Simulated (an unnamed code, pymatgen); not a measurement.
# Simulating diffraction from GaCu2SnSe2O2

Aim: the powder lines of GaCu2SnSe2O2, from the structure by a short script. A made-up structure: cell and coordinates come from a PBEsol relaxation of a made-up starting structure.

Library: pymatgen 2026.9.24; kinematic powder X-ray diffraction, neutral independent atoms without anomalous dispersion, Lorentz-polarisation factor of an unpolarised beam without monochromator.

## Run 1: Cu Kα (mean) X-rays, λ = 1.54184 Å

Contents of run.py:

```python
from pymatgen.analysis.diffraction.xrd import ATOMIC_SCATTERING_PARAMS, XRDCalculator
from pymatgen.core import Lattice, Structure

# the library's third Sn coefficient (2.118) makes f(Sn) 14 % too large; refitted to Waasmaier-Kirfel values
ATOMIC_SCATTERING_PARAMS["Sn"][2][0] = 2.78
s = Structure.from_spacegroup(
    "C2", Lattice.from_parameters(6.69121, 10.6752, 4.83119, 90, 127.29597, 90),
    ["Sn", "Se", "Ga", "Cu", "Cu", "O"],
    [[0.5, 0.93734, 0],
     [0.72788, 0.64355, 0.97206],
     [0, 0.7655, 0.5],
     [0, 0.97884, 0],
     [0.5, 0.79699, 0.5],
     [0.19172, 0.87097, 0.43293]], tol=1e-3)
print(s.composition.formula, "|", len(s), "sites | density %.3f g/cm^3" % s.density)
calc = XRDCalculator(wavelength="CuKa", debye_waller_factors={"Sn": 0.72, "Se": 0.85, "Ga": 1.04, "Cu": 0.95, "O": 1.09})
pat = calc.get_pattern(s, two_theta_range=(1, 40))
print("2theta      d       I   hkl x multiplicity")
for tt, d, i, hkls in zip(pat.x, pat.d_hkls, pat.y, pat.hkls):
    if i >= 0.1:
        print("%7.3f %7.4f %7.2f  " % (tt, d, i) + " ".join("(" + " ".join(map(str, h["hkl"])) + ")x%d" % h["multiplicity"] for h in hkls))
```

```console
$ python run.py
```

```text
Ga2 Cu4 Sn2 Se4 O4 | 16 sites | density 6.115 g/cm^3
2theta      d       I   hkl x multiplicity
 16.609  5.3376    2.57  (0 2 0)x2
 18.627  4.7636    5.97  (1 1 0)x4
 20.354  4.3630    4.59  (1 1 -1)x4
 23.143  3.8433   21.44  (0 0 1)x2
 26.805  3.3260    3.19  (2 0 -1)x2
 28.621  3.1189   66.70  (0 2 1)x4
 30.211  2.9583    9.36  (1 3 0)x4
 31.338  2.8544    1.98  (1 3 -1)x4
 31.698  2.8228  100.00  (2 2 -1)x4
 33.580  2.6688    4.83  (0 4 0)x2
 33.675  2.6615    6.36  (2 0 0)x2
 37.181  2.4182    4.05  (1 1 1)x4
 37.631  2.3903    3.86  (2 0 -2)x2
 37.770  2.3818   31.95  (2 2 0)x4
 39.954  2.2565    2.50  (1 1 -2)x4
```

It took 1.4 s on 4 threads of Arm Neoverse V1, on a shared host, peak memory 0.22 GiB.

15 lines are printed; the strongest is 2 2 -1 at 31.70° (d = 2.823 Å).

## Run 2: Cu Kα (mean) X-rays, λ = 1.54184 Å

Changes to run.py:

```diff
@@ -8 +8 @@
-    ["Sn", "Se", "Ga", "Cu", "Cu", "O"],
+    ["Sn", {"Se": 0.92, "O": 0.08}, "Ga", "Cu", "Cu", {"O": 0.92, "Se": 0.08}],
```

```console
$ python run.py
```

```text
Ga2 Cu4 Sn2 Se4 O4 | 16 sites | density 6.115 g/cm^3
2theta      d       I   hkl x multiplicity
 16.609  5.3376    5.41  (0 2 0)x2
 18.627  4.7636    5.13  (1 1 0)x4
 20.354  4.3630    4.55  (1 1 -1)x4
 23.143  3.8433   17.16  (0 0 1)x2
 26.805  3.3260    1.85  (2 0 -1)x2
 28.621  3.1189   68.55  (0 2 1)x4
 30.211  2.9583    8.95  (1 3 0)x4
 31.338  2.8544    2.00  (1 3 -1)x4
 31.698  2.8228  100.00  (2 2 -1)x4
 33.580  2.6688    4.51  (0 4 0)x2
 33.675  2.6615    6.62  (2 0 0)x2
 37.181  2.4182    4.42  (1 1 1)x4
 37.631  2.3903    3.91  (2 0 -2)x2
 37.770  2.3818   28.60  (2 2 0)x4
 39.954  2.2565    2.70  (1 1 -2)x4
```

It took 1.4 s on 4 threads of Arm Neoverse V1, with other jobs on the host, peak memory 0.22 GiB.

15 lines are printed; the strongest is 2 2 -1 at 31.70° (d = 2.823 Å), with O on site 6 exchanged with Se on site 2, x = 0.08.

## Run 3: Cu Kα (mean) X-rays, λ = 1.54184 Å

Changes to run.py:

```diff
@@ -8 +8 @@
-    ["Sn", {"Se": 0.92, "O": 0.08}, "Ga", "Cu", "Cu", {"O": 0.92, "Se": 0.08}],
+    ["Sn", {"Se": 0.8, "O": 0.2}, "Ga", "Cu", "Cu", {"O": 0.8, "Se": 0.2}],
```

```console
$ python run.py
```

```text
Ga2 Cu4 Sn2 Se4 O4 | 16 sites | density 6.115 g/cm^3
2theta      d       I   hkl x multiplicity
 16.609  5.3376   12.23  (0 2 0)x2
 18.627  4.7636    4.00  (1 1 0)x4
 20.354  4.3630    4.50  (1 1 -1)x4
 23.143  3.8433   11.57  (0 0 1)x2
 26.805  3.3260    0.50  (2 0 -1)x2
 28.621  3.1189   71.41  (0 2 1)x4
 30.211  2.9583    8.35  (1 3 0)x4
 31.338  2.8544    2.03  (1 3 -1)x4
 31.698  2.8228  100.00  (2 2 -1)x4
 33.580  2.6688    4.04  (0 4 0)x2
 33.675  2.6615    7.03  (2 0 0)x2
 37.181  2.4182    5.09  (1 1 1)x4
 37.631  2.3903    3.98  (2 0 -2)x2
 37.770  2.3818   23.86  (2 2 0)x4
 39.954  2.2565    3.04  (1 1 -2)x4
```

It took 1.3 s on 4 threads of Arm Neoverse V1, on a shared host, peak memory 0.22 GiB.

15 lines are printed; the strongest is 2 2 -1 at 31.70° (d = 2.823 Å), with O on site 6 exchanged with Se on site 2, x = 0.2.

## Run 4: Cu Kα (mean) X-rays, λ = 1.54184 Å

Changes to run.py:

```diff
@@ -8 +8 @@
-    ["Sn", {"Se": 0.8, "O": 0.2}, "Ga", "Cu", "Cu", {"O": 0.8, "Se": 0.2}],
+    ["Sn", {"Se": 0.75, "O": 0.25}, "Ga", "Cu", "Cu", {"O": 0.75, "Se": 0.25}],
```

```console
$ python run.py
```

```text
Ga2 Cu4 Sn2 Se4 O4 | 16 sites | density 6.115 g/cm^3
2theta      d       I   hkl x multiplicity
 16.609  5.3376   16.01  (0 2 0)x2
 18.627  4.7636    3.56  (1 1 0)x4
 20.354  4.3630    4.48  (1 1 -1)x4
 23.143  3.8433    9.54  (0 0 1)x2
 26.805  3.3260    0.19  (2 0 -1)x2
 28.621  3.1189   72.64  (0 2 1)x4
 30.211  2.9583    8.10  (1 3 0)x4
 31.338  2.8544    2.04  (1 3 -1)x4
 31.698  2.8228  100.00  (2 2 -1)x4
 33.580  2.6688    3.85  (0 4 0)x2
 33.675  2.6615    7.20  (2 0 0)x2
 37.181  2.4182    5.40  (1 1 1)x4
 37.631  2.3903    4.01  (2 0 -2)x2
 37.770  2.3818   21.99  (2 2 0)x4
 39.954  2.2565    3.20  (1 1 -2)x4
```

Run time: 1.4 s on 4 threads of Arm Neoverse V1, with other jobs on the host, peak memory 0.22 GiB.

15 lines are printed; the strongest is 2 2 -1 at 31.70° (d = 2.823 Å), with O on site 6 exchanged with Se on site 2, x = 0.25.

## Run 5: Cu Kα (mean) X-rays, λ = 1.54184 Å

Changes to run.py:

```diff
@@ -8 +8 @@
-    ["Sn", {"Se": 0.75, "O": 0.25}, "Ga", "Cu", "Cu", {"O": 0.75, "Se": 0.25}],
+    ["Sn", {"Se": 0.5, "O": 0.5}, "Ga", "Cu", "Cu", {"O": 0.5, "Se": 0.5}],
```

```console
$ python run.py
```

```text
Ga2 Cu4 Sn2 Se4 O4 | 16 sites | density 6.115 g/cm^3
2theta      d       I   hkl x multiplicity
 16.609  5.3376   43.70  (0 2 0)x2
 18.627  4.7636    1.80  (1 1 0)x4
 20.354  4.3630    4.37  (1 1 -1)x4
 23.143  3.8433    2.21  (0 0 1)x2
 26.805  3.3260    0.95  (2 0 -1)x2
 28.621  3.1189   79.11  (0 2 1)x4
 30.211  2.9583    6.90  (1 3 0)x4
 31.338  2.8544    2.12  (1 3 -1)x4
 31.698  2.8228  100.00  (2 2 -1)x4
 33.580  2.6688    2.98  (0 4 0)x2
 33.675  2.6615    8.13  (2 0 0)x2
 37.181  2.4182    7.33  (1 1 1)x4
 37.631  2.3903    4.17  (2 0 -2)x2
 37.770  2.3818   13.63  (2 2 0)x4
 39.954  2.2565    4.15  (1 1 -2)x4
```

It took 1.4 s on 4 threads of Arm Neoverse V1, on a shared host, peak memory 0.22 GiB.

15 lines are printed; the strongest is 2 2 -1 at 31.70° (d = 2.823 Å), with O on site 6 exchanged with Se on site 2, x = 0.5.

**Reading.** The cell of run 1 is monoclinic, C2. All indices obey h+k=2n, so the lattice is C-centred (C). The space group sets no further condition on zones or rows. Absences alone leave C2, Cm and C2/m; intensities must choose among them.

[Logs are printed without paths, hosts, clocks, repeated set-up lines and the standing remarks that a program may print on its own settings, such as how far it seeks lower states.]

[A formula made up here can match a known compound.]
